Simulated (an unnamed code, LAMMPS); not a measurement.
# K+ triflate in vinylene carbonate and dimethyl carbonate and a fluorinated ether (TTE) at 340 K (149 atoms): cost and accuracy of settings, part 3 of 4

One fixed geometry of K+ triflate in vinylene carbonate and dimethyl carbonate and a fluorinated ether (TTE) at 340 K (149 atoms) is solved on a ladder of settings. A setting counts as converged where the r.m.s. difference of forces stays under 1 % of the r.m.s. force.

unnamed code; Kohn-Sham DFT, PBE+D4, PAW (set soft_2), plane waves.

The cell: 35 F, 42 C, 28 O, 42 H, 1 S and 1 K. The network of contacts between molecules at the start is that of the classical potential that made the cell. The density was typed from a rule of thumb and may lie off the real one at this temperature. Only the Γ point is sampled, in a cell whose shortest periodic width is 13 Å.

So far. Step 5 (Support functions medium): Forces differ from the reference by 5.4 meV/Å r.m.s., 0.50 % of their size, within a tolerance of 1 %; the energy by -5.9 meV/atom and the pressure by -0.022 GPa. It took 93 s and 17 cycles; the reference's time can't be set against it, since the two runs asked for unlike analyses. Step 6 (Functional BLYP+D4): Forces differ from the reference by 164 meV/Å r.m.s., 15 % of their size; the pressure by +0.69 GPa and the gap by -0.043 eV.

## 7. Charge -1 (smearing 0.025 eV, spin polarised)

One electron is added with the atoms held, which probes the frontier levels; spin is allowed. Besides, the occupations change to fermi-dirac smearing of 0.025 eV.

This step: Kohn-Sham DFT, PBE+D4, PAW (set soft_2), plane waves (unnamed code).

The input, input.yaml:

```yaml
crystal:
  lattice:
    - [12.74297, 0.0, 0.0]
    - [0.0, 12.74297, 0.0]
    - [0.0, 0.0, 12.74297]
  atoms:
    [... the 149 atom lines of step 3 ...]
total_charge: -1
kpoints:
  mp_grid: { grid: [1, 1, 1] }
hamiltonian:
  xc: pbe
  dispersion: d4
scf:
  occupations: { method: fermi_dirac, width: 0.025 }
  lower_state_search: "off"
output:
  forces: true
  stress: true
  populations: true
  dos:
    method: { smearing: { sigma: 0.1 } }
    de: 0.1
    projected: { site_lists: { C: [C], F: [F], H: [H], K: [K], O: [O] } }
  eigenvalues: true
  write_density: true
  write_potential: true
  volumetric_format: npy
magnetization:
  spin_polarized: true
```

The run is started by

```bash
dft run input.yaml --threads 8 --pin off --max-ram 15872MiB --backend cpu --events-out ev --progress --plain --runs-dir out
```

Numbers of over 12 decimals in the logs are rounded to 6 here.

The program printed:

```text
[...]
Crystal: 149 atoms, lattice volume = 2069.245 Å³
Basis set: ecut = 420 eV, 40483 PW (Γ), exchange–correlation on 180×180×180 points (8 copies of the dense FFT grid, shifted against one another)
Bands: 469, of which v1, the nominal top of the filled ones, is band 320 counted from 1 (319 counted from 0)
Symmetry: 1 space group operations
[...]
k-points: 1
[...]
SCF iter   1: F=—  HF=-57910.511829 eV  |F-HF|=—  |Δ(HF+E_count)|=         —  Δρ=7.14e-2 (↑7.14e-2 ↓7.14e-2)  dr2=5.61e2  dr2_m=0.00e0  M=0.000 μB ∫|m|=0.000 μB  β_m=0.30  ethr=3.10e-3  ⟨swp⟩=5.0  Hψ=1922  notcnv=0  defer=119
[...]
spin=Collinear: Resta preconditioning applied to the charge; magnetization (m = ρ↑ − ρ↓) channel mixes plain (no charge-response kernel on spin).
SCF iter   2: F=—  HF=-57830.755434 eV  |F-HF|=—  |Δ(HF+E_count)|=    7.98e1  Δρ=3.92e-2 (↑3.92e-2 ↓3.92e-2)  dr2=1.16e2  dr2_m=0.00e0  M=0.000 μB ∫|m|=0.000 μB  β_m=0.34  ethr=3.10e-3  ⟨swp⟩=7.0  Hψ=1752  notcnv=0  defer=141
SCF iter   3: F=—  HF=-57801.935781 eV  |F-HF|=—  |Δ(HF+E_count)|=    2.88e1  Δρ=2.34e-2 (↑2.34e-2 ↓2.34e-2)  dr2=4.14e1  dr2_m=0.00e0  M=0.000 μB ∫|m|=0.000 μB  β_m=0.52  ethr=3.10e-3  ⟨swp⟩=5.0  Hψ=1045  notcnv=0  defer=139
[...]
SCF iter  22: F=—  HF=-57787.273994 eV  |F-HF|=—  |Δ(HF+E_count)|=   5.27e-8  Δρ=1.11e-6 (↑1.11e-6 ↓1.11e-6)  dr2=1.31e-7  dr2_m=0.00e0  M=0.000 μB ∫|m|=0.000 μB  β_m=0.46  ethr=3.42e-10  ⟨swp⟩=2.0  Hψ=562  notcnv=0  defer=120
SCF iter  23: F=-57787.273994 eV  HF=-57787.273994 eV  |F-HF|=4.00e-8  |Δ(HF+E_count)|=   2.30e-8  Δρ=6.37e-7 (↑6.37e-7 ↓6.37e-7)  dr2=5.78e-8  dr2_m=0.00e0  M=0.000 μB ∫|m|=0.000 μB  ethr=1.56e-11  ⟨swp⟩=23.0  Hψ=4084  notcnv=0
SCF 1 converged in 23 iterations: F = -57787.273994 eV  dr2 = 5.78e-8
[...]
SCF converged after 23 iterations
Magnetization: 0.0000 μB (319.5000 up, 319.5000 down)
Absolute magnetization: 0.0000 μB (∫|ρ↑−ρ↓|)
[...]
Per-site moments (μB) at R_I (Å): [(0.0, 0.545154), (0.0, 0.441339), (0.0, 0.568912), (0.0, 0.573885), (0.0, 0.573885), (0.0, 0.578571), (0.0, 0.564680), (0.0, 0.449517), [...]
Free energy (F): -57787.273994 eV
[...]
Internal energy: -57787.233696 eV  (E = F + TS)
E sigma→0 (E₀):  -57787.253845 eV
Entropy (-TS):   -0.040298 eV (-0.270 meV/atom)
Fermi energy:    3.963310 eV
[...]
Σ components = -57787.273994   (vs F -57787.273994, Δ=0.00e0)
--- Forces (eV/Å), atoms counted from 1 ---
  atom   1  F     -1.09066056    -2.59356784    -0.20268804
  atom   2  C      0.20344680     0.13028518    -1.01354579
  atom   3  F      0.13240150     0.65519914     1.03035450
  atom   4  C      1.32558515     1.22877286     1.80252803
[...]
atom 149  K     -0.24121409     0.04040992     0.35827344
  max |Σ_I F_I| component: 1.21e-4 eV/Å
--- Stress (GPa, compression-positive) ---
        0.712913       0.127941      -0.754632
        0.127940       1.416018      -0.296424
       -0.754632      -0.296425       2.246953
  P = ⅓ Tr σ = 1.4586 GPa (14.586 kbar)
--- Band table (eV) ---
[...]
--- Löwdin populations: 149 sites ---
  site symbol       q [e]    m [muB]
     0      F      7.2316     0.0000
     1      C      3.5308     0.0000
     2      F      7.2547     0.0000
[...]
148      K      8.2159     0.0000
  spilling = 0.012071 (of n_electrons = 639.000000)
```

The job ended after 39 s (8 threads of Intel Xeon Platinum 8488C (Sapphire Rapids), shared host; peak memory 4.9 GiB; 4.4 min of CPU time).

The program notes that spin was on with no starting moments.

Keys that differ from the reference: magnetization.spin_polarized = true, scf.lower_state_search = "off", scf.occupations.method = "fermi_dirac", scf.occupations.width = 0.025 and total_charge = -1.

Forces differ from the reference by 88 meV/Å r.m.s., 8.1 % of their size. It took 2.0 times the reference's time (shared host, so rough). The charged cell sits on a uniform background, and 2 levels, counted over both spins, are partly filled, with a moment of 0.00 μB; smearing, self-interaction or a start without moments can each leave the charge so.

The run gave:

| Quantity | Value |
| --- | --- |
| free energy | -57787.2740 eV |
| free energy per atom | -387.8341 eV/atom |
| SCF cycles | 23 |
| pressure | 1.459 GPa |
| r.m.s. force component | 1.051 eV/Å |
| longest force | 5.573 eV/Å |
| Fermi energy | 3.963 eV |
| levels partly filled by over 2 per cent | 2 |
| spilling of the projection | 0.01207 |

Length of the force by element and coordination:

| element | coordination | atoms | mean length of the force (eV/Å) | spread | least | most |
| --- | --- | --- | --- | --- | --- | --- |
| C | all | 42 | 2.16 | 1.21 | 0.165 | 5.57 |
| C | 3 | 15 | 2.76 | 1.46 | 0.750 | 5.57 |
| C | 4 | 27 | 1.83 | 0.878 | 0.165 | 3.93 |
| F | all | 35 | 1.09 | 0.535 | 0.149 | 2.82 |
| F | 1 | 33 | 1.04 | 0.503 | 0.149 | 2.82 |
| F | 2 | 2 | 1.83 | 0.497 | 1.33 | 2.33 |
| H | all | 42 | 1.13 | 0.641 | 0.264 | 2.92 |
| K | all | 1 | 0.434 | 0 | 0.434 | 0.434 |
| O | all | 28 | 1.77 | 0.905 | 0.431 | 3.61 |
| O | 1 | 6 | 2.06 | 0.917 | 0.671 | 3.06 |
| O | 2 | 22 | 1.68 | 0.884 | 0.431 | 3.61 |
| S | all | 1 | 2.02 | 0 | 2.02 | 2.02 |

Löwdin charges by element and coordination (they lack the spilled electrons, 0.052 e an atom on average):

| element | coordination | atoms | mean charge (e) | spread | least | most |
| --- | --- | --- | --- | --- | --- | --- |
| C | all | 42 | 0.305 | 0.361 | -0.255 | 0.761 |
| C | 3 | 15 | 0.332 | 0.329 | 0.0088 | 0.716 |
| C | 4 | 27 | 0.290 | 0.377 | -0.255 | 0.761 |
| F | all | 35 | -0.239 | 0.0203 | -0.277 | -0.181 |
| F | 1 | 33 | -0.238 | 0.0205 | -0.277 | -0.181 |
| F | 2 | 2 | -0.254 | 0.0074 | -0.262 | -0.247 |
| H | all | 42 | 0.218 | 0.0185 | 0.169 | 0.248 |
| K | all | 1 | 0.784 | 0 | 0.784 | 0.784 |
| O | all | 28 | -0.355 | 0.174 | -0.806 | -0.174 |
| O | 1 | 6 | -0.487 | 0.130 | -0.770 | -0.380 |
| O | 2 | 22 | -0.320 | 0.167 | -0.806 | -0.174 |
| S | all | 1 | 2.29 | 0 | 2.29 | 2.29 |

Density of states as counts of states in windows of 1 eV (from the Fermi level), total and the larger projections:

| from (eV) | to (eV) | total up | total down | F p | C p | O p | H s |
| --- | --- | --- | --- | --- | --- | --- | --- |
| -14 | -13 | 21.0 | 21.0 | 19.5 | 13.4 | 2.7 | 1.8 |
| -13 | -12 | 24.3 | 24.3 | 21.9 | 13.4 | 5.5 | 3.2 |
| -12 | -11 | 15.2 | 15.2 | 5.8 | 10.4 | 9.9 | 1.7 |
| -11 | -10 | 18.6 | 18.6 | 13.6 | 8.9 | 7.4 | 4.4 |
| -10 | -9 | 43.1 | 43.1 | 44.2 | 11.0 | 21.1 | 3.9 |
| -9 | -8 | 41.0 | 41.0 | 53.4 | 7.8 | 15.7 | 2.9 |
| -8 | -7 | 17.4 | 17.4 | 10.1 | 9.1 | 10.0 | 4.0 |
| -7 | -6 | 14.3 | 14.3 | 5.0 | 3.9 | 16.6 | 2.2 |
| -6 | -5 | 12.5 | 12.5 | 0.7 | 1.5 | 20.8 | 1.1 |
| -5 | -4 | 5.0 | 5.0 | 0.0 | 4.4 | 5.4 | 0.0 |
| -4 | -1 | 0.0 | 0.0 | 0.0 | 0.0 | 0.0 | 0.0 |
| -1 | 0 | 0.6 | 0.6 | 0.0 | 0.4 | 0.2 | 0.2 |
| 0 | 1 | 19.0 | 19.0 | 2.1 | 19.0 | 6.1 | 2.6 |
| 1 | 2 | 17.6 | 17.6 | 3.1 | 12.0 | 2.0 | 4.1 |
| 2 | 3 | 17.9 | 17.9 | 2.3 | 8.6 | 2.0 | 4.7 |
| 3 | 4 | 24.4 | 24.4 | 2.0 | 10.4 | 3.4 | 6.4 |
| 4 | 5 | 29.1 | 29.1 | 2.4 | 12.3 | 3.3 | 6.0 |

Between -26 and -14 eV lie 119 more states.

The stored curve holds about 545 of the 639 electrons; the rest, give or take the few that broadening carries across the Fermi level, lie in deeper levels below its range.

Not all projections were asked for or kept, so they needn't add up to the total.

The levels nearest the highest filled one (over half full), pooled over k-points and spins:

| level less the highest filled one (eV) | occupation |
| --- | --- |
| -0.454 | 1 |
| -0.454 | 1 |
| -0.25 | 1 |
| -0.25 | 1 |
| 0 | 1 |
| 0 | 1 |
| 4.24 | 0.48 |
| 4.24 | 0.48 |
| 4.35 | 0.014 |
| 4.35 | 0.014 |
| 4.38 | 0.004 |
| 4.38 | 0.004 |

Electrostatic potential energy in the ab plane at fractional z = 0.392, with atoms of H and F and C and O and S within 0.2 Å of it. With pseudopotentials it is smooth inside the atoms' cores, unlike the true potential.

Ten even steps from '0' (-37 eV) to '9' (7 eV), each cell a mean:
```
999998666446768999999999842599999877
799999999889999999999999999999877201
799999999999999999999999999999877302
899999999999999999834899999999999877
899999999999999999844889999999999998
999999889999999999988888789999999999
999997248999999999998874458999999999
999987557899999999998730006899999999
999988878889999999998851037899999999
998888888768999999999887678899999999
875578999999999999999976678999999999
863478999999999999999710278999999999
877789999999999999999600289999999998
888899999999999999999976899999999998
888999999999999999999999999999999999
976899999999999999998999999999999999
999999999999999999975689999999999999
999999999999999999862258999999999999
999999999999999999830027899999999999
999999999899999999963234789999999999
999999998568999999998763368999999999
999999985335899999999850017999999999
999999850000578999999862102699999999
999998531001325999999998400179999999
```
Columns run along a (12.7 Å; values clipped at the 3rd and 97th percentile), rows up along b (12.7 Å). Atoms in or near the plane, at fractional coordinates: H at (0.18, 0.71), F at (0.64, 0.49), C at (0.67, 0.67), H at (0.55, 0.83), O at (0.72, 0.01), C at (0.58, 0.22), S at (0.27, 0.04).

Valence density in the ab plane at fractional z = 0.392, with atoms of H and F and C and O and S within 0.2 Å of it. It is the smooth field of the valence electrons, not physical close to the nuclei.

Ten steps, logarithmic in the rise over the least value, from '0' (0.00 × 1e0 e/Å³) to '9' (8.67 × 1e0 e/Å³), each cell a mean:
```
310124555444555310000002477631122344
421012222111222100000000123211245566
421000000000000000111100000001245566
421000000000000001255321110000112344
431000000000000001245323332000000124
221001221000000000122234543100000012
100014553100000000112335553210000000
000024554221000000123456654211000000
001112333443200000123346653210000000
123221123564200000001134542100000000
356532112332100000001245432100000001
356642100000000000002589742000011111
234431100000000000002599841000123321
222210000000000000001255420000123321
244310000000000000000011000000011111
355420000000000000012110000000000001
233210000000000000245431000000000000
000000000000000001356642100000000000
000000001111000001356664310000000000
000000023443100001245666531000000000
000000124654210000122456642100000000
000001135654321100001246654210000000
000013455445554310000135677631000000
100125666556676420000024689852000011
```
Columns run along a (12.7 Å), rows up along b (12.7 Å). Atoms in or near the plane, at fractional coordinates: H at (0.18, 0.71), F at (0.64, 0.49), C at (0.67, 0.67), H at (0.55, 0.83), O at (0.72, 0.01), C at (0.58, 0.22), S at (0.27, 0.04).

## 8. Dispersion D3(BJ)+ATM

One dispersion term is swapped for another; the reference holds D4. Such a term doesn't depend on the density, so the levels stay.

This step: Kohn-Sham DFT, PBE+D3(BJ) with three-body term, PAW (set soft_2), plane waves (unnamed code).

input.yaml, the sections that differ from step 7:

```yaml
hamiltonian:
  xc: pbe
  dispersion: d3bjatm
scf:
  occupations: { method: fixed }
output:
  forces: true
  stress: true
  populations: true
  dos:
    method: { smearing: { sigma: 0.1 } }
    de: 0.1
    projected: { site_lists: { C: [C], F: [F], H: [H], K: [K], O: [O] } }
  eigenvalues: true
# crystal, kpoints: as in step 7
# total_charge: removed
# magnetization: removed
```

The program printed:

```text
[...]
Crystal: 149 atoms, lattice volume = 2069.245 Å³
Basis set: ecut = 420 eV, 40483 PW (Γ), exchange–correlation on 180×180×180 points (8 copies of the dense FFT grid, shifted against one another)
Bands: 468, of which v1, the nominal top of the filled ones, is band 319 counted from 1 (318 counted from 0)
Symmetry: 1 space group operations
[...]
k-points: 1
[...]
SCF iter   1: F=—  HF=-57790.613386 eV  |F-HF|=—  |Δ(HF+E_count)|=         —  Δρ=6.41e-3  dr2=9.32e-1  ethr=1.77e-3  ⟨swp⟩=4.0  Hψ=1694  notcnv=0  defer=147
[...]
SCF iter  10: F=—  HF=-57790.354871 eV  |F-HF|=—  |Δ(HF+E_count)|=   2.14e-9  Δρ=4.42e-6  dr2=3.73e-7  ethr=3.05e-10  ⟨swp⟩=2.0  Hψ=644  notcnv=0  defer=140
SCF iter  11: F=-57790.354871 eV  HF=-57790.354871 eV  |F-HF|=1.48e-8  |Δ(HF+E_count)|=   1.50e-8  Δρ=1.54e-6  dr2=4.94e-8  ethr=1.57e-11  ⟨swp⟩=17.0  Hψ=3085  notcnv=0
SCF 1 converged in 11 iterations: F = -57790.354871 eV  dr2 = 4.94e-8
[...]
SCF converged after 11 iterations
Free energy (F): -57790.354871 eV
[...]
Internal energy: -57790.354871 eV  (E = F + TS)
E sigma→0 (E₀):  -57790.354871 eV
Fermi energy:    -0.353436 eV
[...]
Σ components = -57790.354871   (vs F -57790.354871, Δ=0.00e0)
--- Forces (eV/Å), atoms counted from 1 ---
  atom   1  F     -1.05411577    -2.54634260    -0.12887911
  atom   2  C      0.18653352     0.08779123    -1.22482791
  atom   3  F      0.07844332     0.63812695     1.04719673
  atom   4  C      1.42291198     1.20431489     2.09954738
[...]
atom 149  K     -0.19457177     0.01824411     0.31433748
  max |Σ_I F_I| component: 1.12e-4 eV/Å
--- Stress (GPa, compression-positive) ---
        0.647416       0.160572      -0.786059
        0.160572       1.354988      -0.316554
       -0.786060      -0.316555       2.178403
  P = ⅓ Tr σ = 1.3936 GPa (13.936 kbar)
--- Band table (eV) ---
[...]
--- Löwdin populations: 149 sites ---
  site symbol       q [e]
     0      F      7.2291
     1      C      3.5181
     2      F      7.2524
[...]
148      K      8.1664
  spilling = 0.011753 (of n_electrons = 638.000000)
```

Elapsed: 15 s, on 8 threads; peak memory 3.1 GiB; 1.7 min of CPU time.

Forces differ from the reference by 15 meV/Å r.m.s., 1.4 % of their size; the pressure by +0.079 GPa.

## 9. Functional r2SCAN+D4 (500 eV)

The meta-GGA r2SCAN uses the kinetic energy density as well as the density and its gradient. Besides, the parameters of the dispersion term change with the functional and the cutoff goes from 420 to 500 eV.

This step: Kohn-Sham DFT, r2SCAN+D4, PAW (set soft_2), plane waves (unnamed code).

Edit input.yaml of step 8 so:

```diff
@@ -10,4 +10,4 @@
 hamiltonian:
-  xc: pbe
-  dispersion: d3bjatm
+  xc: r2scan
+  dispersion: d4
 scf:
@@ -19,3 +19,3 @@
   dos:
-    method: { smearing: { sigma: 0.1 } }
+    method: { smearing: { sigma: 0.08 } }
     de: 0.1
```

The program printed:

```text
[...]
Crystal: 149 atoms, lattice volume = 2069.245 Å³
Basis set: ecut = 500 eV, 52515 PW (Γ), exchange–correlation on 384×384×384 points (64 copies of the dense FFT grid, shifted against one another)
Bands: 468, of which v1, the nominal top of the filled ones, is band 319 counted from 1 (318 counted from 0)
Symmetry: 1 space group operations
[...]
k-points: 1
[...]
SCF iter   1: F=—  HF=-57907.537469 eV  |F-HF|=—  |Δ(HF+E_count)|=         —  Δρ=1.07e-2  dr2=2.24e0  dr2_τ=1.31e1  ethr=1.77e-3  ⟨swp⟩=5.0  Hψ=1697  notcnv=0  defer=147
[...]
SCF iter  10: F=—  HF=-57907.486749 eV  |F-HF|=—  |Δ(HF+E_count)|=   4.21e-6  Δρ=3.36e-6  dr2=2.85e-7  dr2_τ=2.78e-8  ethr=4.95e-10  ⟨swp⟩=2.0  Hψ=643  notcnv=0  defer=142
SCF iter  11: F=-57907.486750 eV  HF=-57907.486750 eV  |F-HF|=1.06e-7  |Δ(HF+E_count)|=   9.22e-7  Δρ=1.93e-6  dr2=7.60e-8  dr2_τ=8.37e-9  ethr=1.57e-11  ⟨swp⟩=18.0  Hψ=3223  notcnv=0
SCF 1 converged in 11 iterations: F = -57907.486750 eV  dr2 = 7.60e-8
[...]
SCF converged after 11 iterations
Free energy (F): -57907.486750 eV
[...]
Internal energy: -57907.486750 eV  (E = F + TS)
E sigma→0 (E₀):  -57907.486750 eV
Fermi energy:    -0.607459 eV
[...]
Σ components = -57907.486750   (vs F -57907.486750, Δ=0.00e0)
--- Forces (eV/Å), atoms counted from 1 ---
  atom   1  F     -0.80100289    -2.20257863     0.15485634
  atom   2  C      0.08752290    -0.00369430    -1.49253275
  atom   3  F     -0.32519156     0.60698396     1.28752260
  atom   4  C      1.40869798     1.13111127     2.26514769
[...]
atom 149  K     -0.21637600    -0.00325077     0.29804441
  max |Σ_I F_I| component: 2.40e-4 eV/Å
--- Stress (GPa, compression-positive) ---
       -1.540516       0.290412      -0.764478
        0.290413      -0.918673      -0.444710
       -0.764479      -0.444710       0.016015
  P = ⅓ Tr σ = -0.8144 GPa (-8.144 kbar)
--- Band table (eV) ---
[...]
--- Löwdin populations: 149 sites ---
  site symbol       q [e]
     0      F      7.2431
     1      C      3.4872
     2      F      7.2674
[...]
148      K      8.1561
  spilling = 0.011828 (of n_electrons = 638.000000)
```

Elapsed: 33 s, on 8 threads; peak memory 6.1 GiB.

Forces differ from the reference by 229 meV/Å r.m.s., 21 % of their size; the pressure by -2.1 GPa and the gap by +0.44 eV. It took 33 s and 11 cycles; the reference's time can't be set against it, since the two runs asked for unlike analyses.

## 10. Own harder PAW set (1050 eV)

Another set of potentials is tried, to see how much of the result hangs on them. Both sets freeze the same number of core electrons. Besides, the cutoff goes from 420 to 1050 eV.

This step: Kohn-Sham DFT, PBE+D4, PAW (dft set), plane waves (unnamed code).

Edit input.yaml of step 9 so:

```diff
@@ -10,4 +10,5 @@
 hamiltonian:
-  xc: r2scan
+  xc: pbe
   dispersion: d4
+  pseudopotentials: { kind: paw, source: dft }
 scf:
@@ -17,3 +18,3 @@
   stress: true
-  populations: true
+  populations: intrinsic
   dos:
```

The program printed:

```text
[...]
Crystal: 149 atoms, lattice volume = 2069.245 Å³
Basis set: ecut = 1050 eV, 160035 PW (Γ), exchange–correlation on 320×320×320 points (8 copies of the dense FFT grid, shifted against one another)
Bands: 468, of which v1, the nominal top of the filled ones, is band 319 counted from 1 (318 counted from 0)
Symmetry: 1 space group operations
[...]
k-points: 1
[...]
SCF iter   1: F=—  HF=-57925.902294 eV  |F-HF|=—  |Δ(HF+E_count)|=         —  Δρ=1.58e-1  dr2=9.85e2  ethr=3.10e-3  ⟨swp⟩=5.0  Hψ=2026  notcnv=0  defer=146
[...]
SCF iter  16: F=—  HF=-57791.482839 eV  |F-HF|=—  |Δ(HF+E_count)|=   1.43e-7  Δρ=3.46e-6  dr2=2.53e-7  ethr=1.46e-10  ⟨swp⟩=3.0  Hψ=604  notcnv=0  defer=147
SCF iter  17: F=-57791.482839 eV  HF=-57791.482839 eV  |F-HF|=4.39e-8  |Δ(HF+E_count)|=   4.84e-8  Δρ=1.88e-6  dr2=6.63e-8  ethr=1.57e-11  ⟨swp⟩=23.0  Hψ=4682  notcnv=0
SCF 1 converged in 17 iterations: F = -57791.482839 eV  dr2 = 6.63e-8
[...]
SCF converged after 17 iterations
Free energy (F): -57791.482839 eV
[...]
Internal energy: -57791.482839 eV  (E = F + TS)
E sigma→0 (E₀):  -57791.482839 eV
Fermi energy:    -0.359020 eV
[...]
Σ components = -57791.482839   (vs F -57791.482839, Δ=0.00e0)
--- Forces (eV/Å), atoms counted from 1 ---
  atom   1  F     -1.07351780    -2.57988825    -0.14702694
  atom   2  C      0.17160663     0.12173272    -1.20501553
  atom   3  F      0.11108705     0.64444233     1.03950178
  atom   4  C      1.41724969     1.20694986     2.05858095
[...]
atom 149  K     -0.20987737     0.01199821     0.29625052
  max |Σ_I F_I| component: 1.06e-4 eV/Å
--- Stress (GPa, compression-positive) ---
        0.635970       0.158926      -0.795228
        0.158927       1.313162      -0.320132
       -0.795228      -0.320132       2.162134
  P = ⅓ Tr σ = 1.3704 GPa (13.704 kbar)
--- Band table (eV) ---
[...]
--- intrinsic populations: 149 sites ---
  site symbol       q [e]
     0      F      7.2801
     1      C      3.5931
     2      F      7.2963
[...]
148      K      8.1728
  spilling = -0.000000 (of n_electrons = 638.000000)
```

It took 80 s on 8 threads; peak memory 11 GiB.

Keys that differ from the reference: hamiltonian.pseudopotentials.kind = "paw" and hamiltonian.pseudopotentials.source = "dft".

Forces differ from the reference by 17 meV/Å r.m.s., 1.6 % of their size; the pressure by +0.056 GPa. It took 80 s and 17 cycles; the reference's time can't be set against it, since the two runs asked for unlike analyses.

(Part 3 of 4 ends here.)

[Logs are printed without paths, hosts, clocks, repeated set-up lines and the standing remarks that a program may print on its own settings, such as how far it seeks lower states.]

[Hosts, paths, dates, database ids (printed as entryN), source tags and the programs' standing remarks are cut or masked in the printed files.]
